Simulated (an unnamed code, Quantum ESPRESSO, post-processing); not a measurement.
# Gate doping of 1T-ZrSeTe, 1 layer, part 4 of 7

Aim: where the induced charge goes and how the bands change when 1T-ZrSeTe, 1 layer is doped by a gate.

Quantum ESPRESSO 7.5; plane-wave DFT, PBE, GBRV ultrasoft pseudopotentials; geometry by the unnamed code with PAW datasets.

So far. Step 3 (Self-consistent run: neutral sheet, no gate): The run needed 17 iterations to bring the estimated error under 1e-07 Ry. Step 6 (Bands along a path: neutral sheet, no gate): By band count these two levels touch or overlap: there is no gap, and they are no band edges.

### Step 7. SCF with pw.x: charge -0.0523 e against a gate

gate = .true. adds a charged plate at zgate that balances tot_charge; a barrier (block_1 to block_2, block_height) keeps the electrons off it, and dipfield leaves the far side free of field. Negative tot_charge adds electrons. The total energies that the log prints beside a gate are not used here.

File g1.in:

```
&control
  prefix = 'g1'
  outdir = './out'
  pseudo_dir = './pseudo'
  calculation = 'scf'
  tprnfor = .true.
  tefield = .true.
  dipfield = .true.
  gate = .true.
/
&system
  ibrav = 0
  nat = 3
  ntyp = 3
  ecutwfc = 40
  ecutrho = 200
  occupations = 'smearing'
  smearing = 'fd'
  degauss = 0.004
  edir = 3
  emaxpos = 0.214368
  eopreg = 0.01
  eamp = 0.0
  zgate = 0.226368
  block = .true.
  block_1 = 0.14831
  block_2 = 0.304426
  block_height = 2.0
  tot_charge = -0.0523
  nbnd = 18
/
&electrons
  conv_thr = 1e-07
  mixing_beta = 0.4
  electron_maxstep = 120
  mixing_mode = 'local-TF'
  startingpot = 'file'
/
ATOMIC_SPECIES
  Te  127.6000  te_pbe_v1.uspp.F.UPF
  Zr  91.2240  zr_pbe_v1.uspp.F.UPF
  Se  78.9710  se_pbe_v1.uspp.F.UPF
CELL_PARAMETERS angstrom
  3.88877605562640 0.00000000000000 0.00000000000000
  -1.94438802781320 3.36777885380111 0.00000000000000
  0.00000000000000 0.00000000000000 25.62198496700000
ATOMIC_POSITIONS crystal
  Te  0.666666666667 0.333333333333 0.433514181138
  Zr  0.000000000000 -0.000000000000 0.507152289403
  Se  0.333333333333 0.666666666667 0.564929287259
K_POINTS automatic
  12 12 1 0 0 0
```

On the command line:

```bash
$ cp -r out/g0.save out/g1.save
$ OMP_NUM_THREADS=1 mpirun -n 4 pw.x -nk 4 -in g1.in > g1.out
```

The program printed:

```text
[banner, memory and clock lines left out]
Program PWSCF v.7.5 starts
[citation notice left out]

[...]
Message from routine setup:
[...]
bravais-lattice index     =            0
     lattice parameter (alat)  =       7.3487  a.u.
     unit-cell volume          =    2264.4664 (a.u.)^3
     number of atoms/cell      =            3
     number of atomic types    =            3
     number of electrons       =        24.05
     number of Kohn-Sham states=           18
     kinetic-energy cutoff     =      40.0000  Ry
     charge density cutoff     =     200.0000  Ry
     scf convergence threshold =      1.0E-07
     mixing beta               =       0.4000
     number of iterations used =            8  local-TF  mixing
     Exchange-correlation= SLA  PW   PBE  PBE
                           (   1   4   3   4   0   0   0)

[...]
PseudoPot. # 1 for Te read from file:
     ./pseudo/te_pbe_v1.uspp.F.UPF
     Pseudo is Ultrasoft + core correction, Zval =  6.0
     Generated by new atomic code, or converted to UPF format
     Using radial grid of  891 points,  5 beta functions with:
                l(1) =   0
                l(2) =   0
                l(3) =   1
                l(4) =   1
                l(5) =   2
     Q(r) pseudized with  6 coefficients,  rinner =    1.800   1.800   1.800
                                                       1.800   1.800

     PseudoPot. # 2 for Zr read from file:
     ./pseudo/zr_pbe_v1.uspp.F.UPF
     Pseudo is Ultrasoft + core correction, Zval = 12.0
     Generated by new atomic code, or converted to UPF format
     Using radial grid of  887 points,  6 beta functions with:
                l(1) =   0
                l(2) =   0
                l(3) =   1
                l(4) =   1
                l(5) =   2
                l(6) =   2
     Q(r) pseudized with  6 coefficients,  rinner =    1.200   1.200   1.200
                                                       1.200   1.200

     PseudoPot. # 3 for Se read from file:
     ./pseudo/se_pbe_v1.uspp.F.UPF
     Pseudo is Ultrasoft + core correction, Zval =  6.0
     Generated by new atomic code, or converted to UPF format
     Using radial grid of  877 points,  6 beta functions with:
                l(1) =   0
                l(2) =   0
                l(3) =   1
                l(4) =   1
                l(5) =   2
                l(6) =   2
     Q(r) pseudized with  8 coefficients,  rinner =    1.300   1.300   1.300
                                                       1.300   1.300

     atomic species   valence    mass     pseudopotential
     Te                6.00   127.60000     Te( 1.00)
     Zr               12.00    91.22400     Zr( 1.00)
     Se                6.00    78.97100     Se( 1.00)

      6 Sym. Ops. (no inversion) found

                                    s                        frac. trans.

      isym =  1     identity

 cryst.   s( 1) = (     1          0          0      )
                  (     0          1          0      )
                  (     0          0          1      )

 cart.    s( 1) = (  1.0000000  0.0000000  0.0000000 )
                  (  0.0000000  1.0000000  0.0000000 )
                  (  0.0000000  0.0000000  1.0000000 )

      isym =  2     120 deg rotation - cryst. axis [0,0,1]

 cryst.   s( 2) = (     0          1          0      )
                  (    -1         -1          0      )
                  (     0          0          1      )

 cart.    s( 2) = ( -0.5000000 -0.8660254  0.0000000 )
                  (  0.8660254 -0.5000000  0.0000000 )
                  (  0.0000000  0.0000000  1.0000000 )

      isym =  3     120 deg rotation - cryst. axis [0,0,-1]

 cryst.   s( 3) = (    -1         -1          0      )
                  (     1          0          0      )
                  (     0          0          1      )

 cart.    s( 3) = ( -0.5000000  0.8660254  0.0000000 )
                  ( -0.8660254 -0.5000000  0.0000000 )
                  (  0.0000000  0.0000000  1.0000000 )

      isym =  4     inv. 180 deg rotation - cart. axis [1,0,0]

 cryst.   s( 4) = (    -1          0          0      )
                  (     1          1          0      )
                  (     0          0          1      )

 cart.    s( 4) = ( -1.0000000  0.0000000  0.0000000 )
                  (  0.0000000  1.0000000  0.0000000 )
                  (  0.0000000  0.0000000  1.0000000 )

      isym =  5     inv. 180 deg rotation - cryst. axis [0,1,0]

 cryst.   s( 5) = (     1          1          0      )
                  (     0         -1          0      )
                  (     0          0          1      )

 cart.    s( 5) = (  0.5000000  0.8660254  0.0000000 )
                  (  0.8660254 -0.5000000  0.0000000 )
                  (  0.0000000  0.0000000  1.0000000 )

      isym =  6     inv. 180 deg rotation - cryst. axis [1,1,0]

 cryst.   s( 6) = (     0         -1          0      )
                  (    -1          0          0      )
                  (     0          0          1      )

 cart.    s( 6) = (  0.5000000 -0.8660254  0.0000000 )
                  ( -0.8660254 -0.5000000  0.0000000 )
                  (  0.0000000  0.0000000  1.0000000 )

[...]
number of k points=    19  Fermi-Dirac smearing, width (Ry)=  0.0040
[...]
Dense  grid:   108349 G-vectors     FFT dimensions: (  36,  36, 225)

     Smooth grid:    77481 G-vectors     FFT dimensions: (  30,  30, 200)

[...]
Dipole               -0.3163 Ry au,         -0.8038 Debye
[...]
total energy              =    -172.23331155 Ry
     estimated scf accuracy    <       0.00059963 Ry

     iteration #  6     ecut=    40.00 Ry     beta= 0.40
[...]
[...]
------------------
[...]
negative rho (up, down):  6.935E-02 0.000E+00

[...]
Dipole               -0.3286 Ry au,         -0.8352 Debye
[...]
total energy              =    -172.23314645 Ry
     estimated scf accuracy    <       0.00102104 Ry

[...]
iteration # 12     ecut=    40.00 Ry     beta= 0.40
[...]
[...]
------------------
[...]
negative rho (up, down):  6.208E-02 0.000E+00

[...]
Dipole               -0.4187 Ry au,         -1.0641 Debye
[...]
total energy              =    -172.23305674 Ry
     estimated scf accuracy    <       0.00000187 Ry

     iteration # 13     ecut=    40.00 Ry     beta= 0.40
[...]
[...]
------------------
[...]
negative rho (up, down):  6.177E-02 0.000E+00

[...]
Dipole               -0.4210 Ry au,         -1.0701 Debye
[...]
total energy              =    -172.23305449 Ry
     estimated scf accuracy    <       0.00000164 Ry

     iteration # 14     ecut=    40.00 Ry     beta= 0.40
[...]
[...]
------------------
[...]
negative rho (up, down):  6.177E-02 0.000E+00

[...]
Dipole               -0.4209 Ry au,         -1.0697 Debye
[...]
total energy              =    -172.23305462 Ry
     estimated scf accuracy    <       0.00000021 Ry

     iteration # 15     ecut=    40.00 Ry     beta= 0.40
[...]
[...]
------------------
[...]
negative rho (up, down):  6.175E-02 0.000E+00

[...]
Dipole               -0.4208 Ry au,         -1.0695 Debye
[...]
End of self-consistent calculation

          k = 0.0000 0.0000 0.0000 (  9775 PWs)   bands (ev):

   -51.2685 -29.2804 -29.2328 -29.2328 -14.5985 -12.6758  -5.8261  -4.2452
    -4.2452  -3.1540  -1.2686  -1.2686  -0.7946  -0.7946  -0.2991   2.3405
     2.4285   2.4285

     occupation numbers
     1.0000   1.0000   1.0000   1.0000   1.0000   1.0000   1.0000   1.0000
     1.0000   1.0000   0.1065   0.1065   0.0000   0.0000   0.0000   0.0000
     0.0000   0.0000

          k = 0.0000 0.0962 0.0000 (  9737 PWs)   bands (ev):

   -51.2680 -29.2784 -29.2419 -29.2348 -14.5602 -12.6375  -5.7448  -4.4626
    -4.2226  -2.9791  -1.9673  -1.6231  -0.6953  -0.4283  -0.0807   1.9426
     2.3604   2.7181

     occupation numbers
     1.0000   1.0000   1.0000   1.0000   1.0000   1.0000   1.0000   1.0000
     1.0000   1.0000   1.0000   0.9877   0.0000   0.0000   0.0000   0.0000
     0.0000   0.0000

[...]
the Fermi energy is    -1.3843 ev

!    total energy              =    -172.23305460 Ry
     estimated scf accuracy    <       0.00000005 Ry
     smearing contrib. (-TS)   =      -0.00055791 Ry
     internal energy E=F+TS    =    -172.23249670 Ry

     The total energy is F=E-TS. E is the sum of the following terms:
     one-electron contribution =    -869.88543895 Ry
     hartree contribution      =     435.49920327 Ry
     xc contribution           =     -61.93795045 Ry
     ewald contribution        =     327.31832925 Ry
     electric field correction =       0.00098244 Ry
     gate field correction     =      -3.22762227 Ry

     convergence has been achieved in  15 iterations

     negative rho (up, down):  6.175E-02 0.000E+00

     Forces acting on atoms (cartesian axes, Ry/au):

     atom    1 type  1   force =     0.00000000   -0.00000000    0.00012767
     atom    2 type  2   force =     0.00000000   -0.00000000   -0.00055265
     atom    3 type  3   force =     0.00000000    0.00000000    0.00042498
     The non-local contrib.  to forces
     atom    1 type  1   force =     0.00000000    0.00000000   -0.02562324
     atom    2 type  2   force =     0.00000000    0.00000000   -0.05529603
     atom    3 type  3   force =     0.00000000    0.00000000   -0.17696868
     The ionic contribution  to forces
     atom    1 type  1   force =    -0.00000000    0.00000000  -22.05926305
     atom    2 type  2   force =    -0.00000000    0.00000000    0.84553551
     atom    3 type  3   force =     0.00000000   -0.00000000   21.21372754
     The local contribution  to forces
     atom    1 type  1   force =    -0.00000000    0.00000000   22.02465612
     atom    2 type  2   force =     0.00000000    0.00000000   -0.92383181
     atom    3 type  3   force =     0.00000000   -0.00000000  -21.10801474
     The core correction contribution to forces
     atom    1 type  1   force =     0.00000000   -0.00000000   -0.01716060
     atom    2 type  2   force =     0.00000000    0.00000000    0.00360284
     atom    3 type  3   force =    -0.00000000    0.00000000    0.01686345
     The Hubbard contrib.    to forces
     atom    1 type  1   force =     0.00000000    0.00000000    0.00000000
     atom    2 type  2   force =     0.00000000    0.00000000    0.00000000
     atom    3 type  3   force =     0.00000000    0.00000000    0.00000000
     The SCF correction term to forces
     atom    1 type  1   force =    -0.00000000    0.00000000    0.00029493
     atom    2 type  2   force =    -0.00000001    0.00000000   -0.00035488
     atom    3 type  3   force =    -0.00000001    0.00000000   -0.00024537

     Gate contribution to forces:
     atom    1 type  1   force =     0.00000000   -0.00000000    0.04938436
     atom    2 type  2   force =     0.00000000   -0.00000000    0.07393332
     atom    3 type  3   force =     0.00000000   -0.00000000    0.02722364

     Total force =     0.000709     Total SCF correction =     0.000523
     SCF correction compared to forces is large: reduce conv_thr to get better values

[...]
```

Numbers from this step:

* Fermi energy: -1.384 eV

The run needed 15 iterations to bring the estimated error under 1e-07 Ry.

### Step 8. Valence density

File g1.rho.in:

```
&inputpp
  prefix = 'g1'
  outdir = './out'
  filplot = 'g1.rho.dat'
  plot_num = 0
/
```

On the command line:

```bash
$ OMP_NUM_THREADS=1 mpirun -n 4 pp.x -in g1.rho.in > g1.rho.out
```

This step gave:

```
electrons by integration : 24.05 e
```

The density integrates to 24.052 electrons, as the 24.05 of the input ask.

### Step 9. Potential by pp.x

The potential should show the barrier, the kink at the plate, the step of the dipole correction and a flat far side.

File g1.pot.in:

```
&inputpp
  prefix = 'g1'
  outdir = './out'
  filplot = 'g1.pot.dat'
  plot_num = 11
/
```

On the command line:

```bash
$ OMP_NUM_THREADS=1 mpirun -n 4 pp.x -in g1.pot.in > g1.pot.out
```

The program printed:

```text
[banner, memory and clock lines left out]
Program POST-PROC v.7.5 starts
[citation notice left out]

[...]
./out/g1.save/

[...]
negative rho (up, down):  6.175E-02 0.000E+00

     Adding external electric field

     Computed dipole along edir(3) :
        Dipole               -0.4208 Ry au,         -1.0695 Debye
        Dipole field         -0.0023 Ry au,

        Potential amp.        0.2238 Ry
        Total length         47.9343 bohr

     Calling punch_plot, plot_num =  11

     Adding external electric field

     Computed dipole along edir(3) :
        Dipole               -0.4208 Ry au,         -1.0695 Debye
        Dipole field         -0.0023 Ry au,

        Potential amp.        0.2238 Ry
        Total length         47.9343 bohr

     Writing data to file  g1.pot.dat
     Message from routine chdens:
     namelist plot not found or invalid, exiting
```

Electrostatic potential energy of an electron, with the sawtooth; zero at the Fermi level. Table of potential energy, planar mean by z:

```tsv
z (Å)	potential energy, planar mean (eV)
0	4.87
1	4.87
2	4.87
3	4.87
4	25.5
5	32.1
6	29.1
7	29.9
8	3.38
9	3.96
10	2.22
11	18.2
12	-2.11
13	-18.4
14	-7.86
15	-3.21
16	4.46
17	4.85
18	4.87
19	4.87
20	4.87
21	4.87
22	4.87
23	4.87
24	4.87
25	4.87
```

### Step 10. Induced charge

Table of planar mean by z:

```tsv
z (Å)	planar mean (e/Å³)
5.0	-9.6e-8
5.5	-3.7e-7
6.0	-1.4e-6
6.5	-5.5e-6
7.0	-2.1e-5
7.5	-6.0e-5
8.0	1.7e-6
8.5	2.8e-4
9.0	9.2e-4
9.5	0.00200
10.0	0.00262
10.5	0.00126
11.0	6.1e-4
11.5	4.6e-4
12.0	1.4e-4
12.5	-5.4e-4
13.0	-2.6e-5
13.5	6.1e-5
14.0	3.1e-4
14.5	5.8e-5
15.0	-9.2e-6
15.5	-2.2e-5
16.0	-1.8e-5
16.5	-8.6e-6
17.0	-3.6e-6
17.5	-1.4e-6
18.0	-4.8e-7
18.5	-1.6e-7
```

The running integral, electrons below z by z:

z (Å), running integral, electrons below z (e/Å²) and a bar from the least value:
```
      5.5    0.00000 
      6.0    0.00000 
      6.5    0.00000 
      7.0   -0.00001 
      7.5   -0.00003 
      8.0   -0.00005 
      8.5    0.00003 #
      9.0    0.00034 ###
      9.5    0.00112 ########
     10.0    0.00237 #################
     10.5    0.00332 ########################
     11.0    0.00369 ###########################
     11.5    0.00393 #############################
     12.0    0.00411 ##############################
     12.5    0.00395 #############################
     13.0    0.00381 ############################
     13.5    0.00380 ############################
     14.0    0.00394 #############################
     14.5    0.00402 #############################
     15.0    0.00402 #############################
     15.5    0.00401 #############################
     16.0    0.00400 #############################
     16.5    0.00400 #############################
     17.0    0.00400 #############################
     17.5    0.00399 #############################
     18.0    0.00399 #############################
     18.5    0.00399 #############################
     19.0    0.00399 #############################
     19.5    0.00399 #############################
     20.0    0.00399 #############################
     20.5    0.00399 #############################
     21.0    0.00399 #############################
     21.5    0.00399 #############################
     22.0    0.00399 #############################
     22.5    0.00399 #############################
     23.0    0.00399 #############################
     23.5    0.00399 #############################
     24.0    0.00399 #############################
     24.5    0.00399 #############################
     25.0    0.00399 #############################
     25.5    0.00399 #############################
```

[end of part 4 of 7]

[Logs are printed without paths, hosts, clocks, repeated set-up lines and the standing remarks that a program may print on its own settings, such as how far it seeks lower states.]

[Hosts, paths, dates, database ids (printed as entryN), source tags and the programs' standing remarks are cut or masked in the printed files.]

[Maps of the electrostatic potential energy from the unnamed code leave out the sawtooth potential of an applied field or a dipole correction, so their vacuum need not be flat; planar profiles and work functions include it.]
